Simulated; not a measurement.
```
! title: Phonons of Pb(100) film of 2 layers
! method: DFT PBEsol, scalar-relativistic, plane waves, PAW; PAW set soft_1
! program: unnamed code
! settings of one run: cutoff 420 eV, 6×6×1 k-mesh, Methfessel-Paxton occupations, smearing width 0.2 eV, 2×2×1 q-mesh, PAW set soft 1
! cost: 6 runs, 56 s in all on 8 threads of Arm Neoverse V2, shared host (the runs of this entry)
! notes: Values taken over the cell’s volume include its vacuum. The program’s warnings: symmetry narrowed by fft grid and vibrations at or below zero. No spin–orbit coupling, which matters for Pb. The structure is a hand-built model. The structure was built by hand as an ordered model, and its stability against other phases was not tested.
! phonon run of the rows without a label of their own: PBEsol, q 2×2×1, k 6×6×1
! softest mode on the q mesh: -27.6 cm⁻¹ at q = (0.5, 0.5, 0)
! highest frequency, solved or plainly interpolated: 86.1 cm⁻¹
CELL_PARAMETERS angstrom
3.35487 0.00000 0.00000
0.00000 3.35487 0.00000
0.00000 0.00000 28.75000
ATOMIC_POSITIONS crystal
Pb 0.00000 0.00000 0.19349
Pb 0.50000 0.50000 0.27520
```

[Logs are printed without paths, hosts, clocks, repeated set-up lines and the standing remarks that a program may print on its own settings, such as how far it seeks lower states.]

[Hosts, paths, dates, database ids (printed as entryN), source tags and the programs' standing remarks are cut or masked in the printed files.]
